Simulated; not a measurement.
# Au-Zn stack of (111) layers: lattice stability ahead of a resistivity run

The plan: relax Au-Zn stack of (111) layers, check its phonons, and, if the lattice is stable, compute its Eliashberg function and ρ(T).

Program: an electronic-structure code. Level of theory: DFT PBEsol, scalar-relativistic, plane waves, PAW. Results are calculated unless marked as measured.

This is a report of a sequence of runs, with most program output left out.

## Step 1: Set-up

The cell holds 2 atoms: 1 Au and 1 Zn. Cell: a = 2.776 Å, b = 2.776 Å, c = 13.267 Å, α = 90.0°, β = 90.0°, γ = 120.0°. Vacuum lies along c.

Structure file:

```cif
data_structure
_symmetry_space_group_name_H-M 'P 1'
_symmetry_Int_Tables_number 1
_cell_length_a 2.7760
_cell_length_b 2.7760
_cell_length_c 13.2666
_cell_angle_alpha 90.000
_cell_angle_beta 90.000
_cell_angle_gamma 120.000
_cell_volume 88.54
loop_
_atom_site_label
_atom_site_type_symbol
_atom_site_fract_x
_atom_site_fract_y
_atom_site_fract_z
_atom_site_occupancy
Au1 Au 0.00000 0.00000 0.41458 1
Zn2 Zn 0.33333 0.66667 0.58542 1
```

## Step 2: Relaxing cell and atoms

The structure is brought to rest under this functional.

Input file input.yaml:

```yaml
crystal:
  lattice:
    - [2.77596, 0.0, 0.0]
    - [-1.38798, 2.40405, 0.0]
    - [0.0, 0.0, 13.26656]
  atoms:
    - { symbol: Au, position: [0.0, 0.0, 0.4145762] }
    - { symbol: Zn, position: [0.33333333, 0.66666667, 0.5854238] }
  periodic: [true, true, false]
kpoints:
  mp_grid: { grid: [12, 12, 1] }
hamiltonian:
  xc: pbesol
scf:
  occupations: { method: gaussian, width: 0.1 }
output:
  forces: true
  stress: true
  eigenvalues: true
  write_density: true
  write_potential: true
  elf: true
  volumetric_format: npy
relax:
  adjacent_minimum: "off"
  f_tol: 0.005
  max_steps: 80
  cell: { stress_2d_tol: 0.02 }
```

Run with:

```
dft run input.yaml --threads 4 --pin off --max-ram 16384MiB --backend cpu --events-out ev --progress --plain --runs-dir out
```

It took 20 s on 4 threads of Arm Neoverse V1, shared host; peak memory 0.51 GiB.

The steps of the relaxation:

```csv
step,energy less that of the first step (eV),largest force component (eV/Å),volume (Å³)
1,0.0000,0.1744,189.08
2,-0.0316,0.1173,183.06
3,-0.0375,0.0534,180.31
4,-0.0382,0.0056,179.80
5,-0.0382,0.0012,180.32
6,-0.0382,0.0001,180.26
7*,-0.0375,0.0002,180.26
```

Relaxation steps marked * repeat the geometry before them on a plane-wave basis chosen anew for their cell, so energy and pressure can jump there.

Forces are held to the 6 operations that the run works with; a distortion that breaks them can't arise in this run.

```csv
cell as run,before,after,change
a (Å),2.776,2.710,-2.4 %
b (Å),2.776,2.710,-2.4 %
```

The atoms that moved most (Å, along periodic axes as changes of fractional coordinates times the final cell, across vacuum about the mean position):

```csv
atom,dx,dy,dz,length
Au1,0.000,0.000,-0.074,0.074
Zn2,0.000,0.000,0.074,0.074
```

Final coordinates:

```cif
data_structure
_symmetry_space_group_name_H-M 'P 1'
_symmetry_Int_Tables_number 1
_cell_length_a 2.7104
_cell_length_b 2.7104
_cell_length_c 28.3331
_cell_angle_alpha 90.000
_cell_angle_beta 90.000
_cell_angle_gamma 120.000
_cell_volume 180.26
loop_
_atom_site_label
_atom_site_type_symbol
_atom_site_fract_x
_atom_site_fract_y
_atom_site_fract_z
_atom_site_occupancy
Au1 Au 0.00000 0.00000 0.19149 1
Zn2 Zn 0.33333 0.66667 0.27674 1
```

Numbers from this step:

| Property | Result |
| --- | --- |
| metallic on mesh | yes |
| gap on the k-mesh | 0 eV |

ELF in the ca plane at fractional y = 0.000, with atoms of Au within 0.2 Å of it. It is the smooth field of the valence electrons, not physical close to the nuclei.

Ten even steps from '0' (0.00) to '9' (0.74), each cell a mean:
```
00000000012357897643345543210000000000000000
00000000012345776432233343210000000000000000
00000000001234444322222333210000000000000000
00000000001223333222222233210000000000000000
00000000001233333322222233210000000000000000
00000000001335665432223343210000000000000000
00000000012346787532334443210000000000000000
00000000012357997643345553210000000000000000
```
Columns run along c (16.0 Å, from fractional 0.00 to 0.56 of the cell), rows up along a (2.7 Å). Atoms in or near the plane, at fractional coordinates: Au at (0.19, 0.00).

Valence density in the ca plane at fractional y = 0.000, with atoms of Au within 0.2 Å of it. It is the smooth field of the valence electrons, not physical close to the nuclei.

Values in e/Å³, 5 rows by 16 columns, each cell a mean:
```
 0  0  0  0  1  8  1  0  0  0  0  0  0  0  0  0
 0  0  0  0  0  1  0  0  0  0  0  0  0  0  0  0
 0  0  0  0  0  0  0  0  0  0  0  0  0  0  0  0
 0  0  0  0  0  3  1  0  0  0  0  0  0  0  0  0
 0  0  0  0  1 10  2  0  0  0  0  0  0  0  0  0
```
Columns run along c (16.0 Å, from fractional 0.00 to 0.56 of the cell), rows up along a (2.7 Å). Atoms in or near the plane, at fractional coordinates: Au at (0.19, 0.00).

Electrostatic potential energy in the ca plane at fractional y = 0.000, with atoms of Au within 0.2 Å of it. With pseudopotentials it is smooth inside the atoms' cores, unlike the true potential.

Ten even steps from '0' (-50 eV) to '9' (0 eV), each cell a mean:
```
99999999999961000489989999999999999999999999
99999999999984102689888899999999999999999999
99999999999997656898766899999999999999999999
99999999999999888998755789999999999999999999
99999999999998778898756799999999999999999999
99999999999986224788877899999999999999999999
99999999999972000589888999999999999999999999
99999999999960000389999999999999999999999999
```
Columns run along c (16.0 Å, from fractional 0.00 to 0.56 of the cell; values clipped at the 3rd and 97th percentile), rows up along a (2.7 Å). Atoms in or near the plane, at fractional coordinates: Au at (0.19, 0.00).

The relaxation ends with a largest force component of 1.7e-4 eV/Å.

## Step 3: Tight relaxation

Residual forces and stress shift phonon frequencies, so the cell is relaxed again, with tight thresholds and the mesh and smearing of this input.

input.yaml, the sections that differ from step 2:

```yaml
crystal:
  lattice:
    - [2.7103871154, 0.0, 0.0]
    - [-1.3551935577, 2.347264096, 0.0]
    - [0.0, 0.0, 28.3331198725]
  atoms:
    - { symbol: Au, position: [0.0, 0.0, 0.1914905493] }
    - { symbol: Zn, position: [0.3333333333, 0.6666666667, 0.2767445078] }
  periodic: [true, true, false]
scf:
  occupations: { method: methfessel_paxton, width: 0.2 }
relax:
  adjacent_minimum: "off"
  f_tol: 0.001
  max_steps: 60
  cell: { stress_2d_tol: 0.002 }
# kpoints, hamiltonian, output: as in step 2
```

Wall time 13 s (4 threads); peak memory 0.49 GiB.

Little changed from the start: no atom moved by 0.005 Å and no cell edge by 0.1 %.

Electrostatic potential energy in the ca plane at fractional y = 0.667, with atoms of Zn within 0.2 Å of it. With pseudopotentials it is smooth inside the atoms' cores, unlike the true potential.

Ten even steps from '0' (-36 eV) to '9' (0 eV), each cell a mean:
```
99999999999985103788888899999999999999999999
99999999999985103788888899999999999999999999
99999999999987435888644789999999999999999999
99999999999998777886200379999999999999999999
99999999999999888884000058999999999999999999
99999999999999888884000058999999999999999999
99999999999998777886100278999999999999999999
99999999999987436888634689999999999999999999
```
Columns run along c (16.0 Å, from fractional 0.00 to 0.56 of the cell; values clipped at the 3rd and 97th percentile), rows up along a (2.7 Å). Atoms in or near the plane, at fractional coordinates: Zn at (0.28, 0.33).

Valence density in the ca plane at fractional y = 0.667, with atoms of Zn within 0.2 Å of it. It is the smooth field of the valence electrons, not physical close to the nuclei.

Ten steps, logarithmic in the rise over the least value, from '0' (0 e/Å³) to '9' (23 e/Å³), each cell a mean:
```
00000000000013454211111100000000000000000000
00000000000013454211111100000000000000000000
00000000000012333211222110000000000000000000
00000000000011222111355310000000000000000000
00000000000001111112699520000000000000000000
00000000000001111112699520000000000000000000
00000000000011222112466310000000000000000000
00000000000012333211222110000000000000000000
```
Columns run along c (16.0 Å, from fractional 0.00 to 0.56 of the cell), rows up along a (2.7 Å). Atoms in or near the plane, at fractional coordinates: Zn at (0.28, 0.33).

ELF in the ca plane at fractional y = 0.667, with atoms of Zn within 0.2 Å of it. It is the smooth field of the valence electrons, not physical close to the nuclei.

Ten even steps from '0' (0.00) to '9' (0.43), each cell a mean:
```
00000000012468998654566776420000000000000000
00000000012468998654566776420000000000000000
00000000012457887643444566420000000000000000
00000000012355665543311455521000000000000000
00000000001345555533100245531000000000000000
00000000001345555533100245531000000000000000
00000000012355665543311355521000000000000000
00000000012456787643444556420000000000000000
```
Columns run along c (16.0 Å, from fractional 0.00 to 0.56 of the cell), rows up along a (2.7 Å). Atoms in or near the plane, at fractional coordinates: Zn at (0.28, 0.33).

## Step 4: Phonons: q 2×2×1, k 6×6×1

Couplings are defined for a stable lattice alone, so phonons come first.

Input file input.yaml:

```yaml
crystal:
  lattice:
    - [2.7097367881, 0.0, 0.0]
    - [-1.3548683941, 2.3467008961, 0.0]
    - [0.0, 0.0, 28.3331198725]
  atoms:
    - { symbol: Au, position: [0.0, 0.0, 0.191463642] }
    - { symbol: Zn, position: [0.3333333333, 0.6666666667, 0.2767714151] }
  periodic: [true, true, false]
kpoints:
  mp_grid: { grid: [6, 6, 1] }
hamiltonian:
  xc: pbesol
scf:
  occupations: { method: methfessel_paxton, width: 0.2 }
output:
  eigenvalues: true
phonons:
  method: dfpt
  qmesh: [2, 2, 1]
  temperatures: { t_max: 1000, t_step: 50 }
  qpath:
    path:
      - [0.0, 0.0, 0.0]
      - [0.5, 0.0, 0.0]
      - [0.33333333, 0.33333333, 0.0]
      - [0.0, 0.0, 0.0]
    npoints: 10
```

Run time: 18 s. Hardware: 4 threads; peak memory 0.7 GiB.

Numbers from this step:

| Quantity | Value |
| --- | --- |
| zero point energy | 0.03874 eV/cell |
| share of imaginary modes in the plain interpolation between solved wavevectors | 0.0023 |
| highest frequency, solved or plainly interpolated | 201 cm⁻¹ |

Solved on the 2×2×1 mesh alone; all other wavevectors are interpolated. The phonon branches at the labelled points (cm⁻¹):

```csv
point,branch 1,branch 2,branch 3,branch 4,branch 5,branch 6
Γ,0,0,0,40,40,103
halfway,32,68,75,95,130,143
M,41,92,94,100,179,201
halfway,39,92,117,128,172,192
K,37,92,150,153,168,169
halfway,34,86,89,97,139,154
Γ,0,0,0,40,40,103
```

The modes has structure finer than the step of the table below, so its rows give means over 10 cm⁻¹, whole bins alone (the curve runs from -15.3 to 216 cm⁻¹). Peaks (cm⁻¹: height): Au 38.6: 0.118, 102.7: 0.0265, 181.5: 0.0282; Zn 92.5: 0.156, 164.0: 0.0319.

Phonopy on the run's constants, 21x21x1 mesh, Gaussian sigma 2.0 cm⁻¹. Table of modes by wavenumber; means over each step; values in 1/cm⁻¹/cell:

```csv
wavenumber (cm⁻¹),Au,Zn
-10,5.6e-4,2.1e-4
0,0.00162,5.8e-4
10,0.00346,0.00116
20,0.00680,0.00190
30,0.0208,0.00354
40,0.0654,0.00569
50,0.00620,0.00696
60,0.00646,0.00797
70,0.00794,0.0106
80,0.0102,0.0132
90,0.0171,0.0878
100,0.0227,0.0413
110,0.0147,0.0166
120,0.0129,0.0124
130,0.0102,0.0120
140,0.0105,0.0109
150,0.00868,0.0100
160,0.00884,0.0230
170,0.0112,0.0244
180,0.0228,0.00918
190,0.0203,2.9e-4
200,0.0104,1.5e-4
210,4.0e-5,6.0e-7
```

No LO-TO term; unit eigenvectors of the mass-weighted matrix. Modes at Γ, with each element's share of the kinetic energy:

```csv
mode,frequency (cm⁻¹),symmetry,Au %,Zn %
1,0.0,unnamed,75,25
2,0.0,unnamed,75,25
3,0.0,unnamed,75,25
4,40.5,E,25,75
5,40.5,E,25,75
6,102.6,A1,25,75
```

Displacements in mode 4 (40.5 cm⁻¹), the largest set to 1:
```
Au1 -0.11 -0.33  0.00
Zn2  0.34  1.00  0.00
```

Displacements in mode 6 (102.6 cm⁻¹), the largest set to 1:
```
Au1  0.00  0.00 -0.33
Zn2  0.00  0.00  1.00
```

Among the solved wavevectors the lowest mode, translations apart, is 40.5 cm⁻¹, so these are real on this k mesh.

## Step 5: Coupling and resistivity: q 3×3×1, k 9×9×1, scattering 18×18×1

Phonons, couplings and the Boltzmann equation in one run.

input.yaml: that of step 4 with these lines changed.

```diff
@@ -10,3 +10,3 @@
 kpoints:
-  mp_grid: { grid: [6, 6, 1] }
+  mp_grid: { grid: [9, 9, 1] }
 hamiltonian:
@@ -19,3 +19,3 @@
   method: dfpt
-  qmesh: [2, 2, 1]
+  qmesh: [3, 3, 1]
   temperatures: { t_max: 1000, t_step: 50 }
@@ -28 +28,4 @@
     npoints: 10
+  electrical_resistivity:
+    mesh: [18, 18, 1]
+    temperatures: [20.0, 50.0, 77.0, 100.0, 150.0, 200.0, 300.0, 400.0, 600.0, 800.0]
```

Wall time 54 s (4 threads); peak memory 0.88 GiB.

The run ended with an error.

The program's message: “electrical resistivity: the mode of lowest frequency at the wavevector [0.3333, 0.3333, 0.0000] is imaginary, -54.33 cm⁻¹ (written negative): the force constants describe an unstable lattice; relax th …”

The run stops because a mode is imaginary on the scattering mesh, where no scattering rate is defined; denser k meshes, other smearings and, between solved wavevectors, finer q meshes show whether the instability is real.

## Step 6: Coupling and resistivity: q 6×6×1, k 18×18×1, scattering 24×24×1

The next rung changes the q mesh, which sets the reach of the force constants and couplings; the k mesh of the density and its response; the scattering mesh, which samples the Fermi surface.

input.yaml: that of step 5 with these lines changed.

```diff
@@ -10,3 +10,3 @@
 kpoints:
-  mp_grid: { grid: [9, 9, 1] }
+  mp_grid: { grid: [18, 18, 1] }
 hamiltonian:
@@ -19,3 +19,3 @@
   method: dfpt
-  qmesh: [3, 3, 1]
+  qmesh: [6, 6, 1]
   temperatures: { t_max: 1000, t_step: 50 }
@@ -29,3 +29,3 @@
   electrical_resistivity:
-    mesh: [18, 18, 1]
+    mesh: [24, 24, 1]
     temperatures: [20.0, 50.0, 77.0, 100.0, 150.0, 200.0, 300.0, 400.0, 600.0, 800.0]
```

It took 9.8 min on 4 threads; peak memory 2.5 GiB.

The run ended with an error.

The program's message: “electrical resistivity: the mode of lowest frequency at the wavevector [0.3333, 0.3333, 0.0000] is imaginary, -2.71 cm⁻¹ (written negative): the force constants describe an unstable lattice; relax the …”

The run stops because a mode is imaginary on the scattering mesh, where no scattering rate is defined; denser k meshes, other smearings and, between solved wavevectors, finer q meshes show whether the instability is real.

## Step 7: Outcome

```
lowest mode solved in a later run, q 3×3×1, k 9×9×1, scattering 18×18×1 : 54.3i cm⁻¹
phonon run of the rows without a label of their own                     : PBEsol, q 2×2×1, k 6×6×1
softest mode on the q mesh                                              : 40.5 cm⁻¹ at q = (0, 0, 0)
highest frequency, solved or plainly interpolated                       : 201 cm⁻¹
```

No coupling constant or resistivity was obtained: the scattering run stopped at an imaginary mode. Spin–orbit coupling, left out here, matters for Au. The structure was built by hand as an ordered model, and its stability against other phases was not tested.

[Logs are printed without paths, hosts, clocks, repeated set-up lines and the standing remarks that a program may print on its own settings, such as how far it seeks lower states.]

[Hosts, paths, dates, database ids (printed as entryN), source tags and the programs' standing remarks are cut or masked in the printed files.]
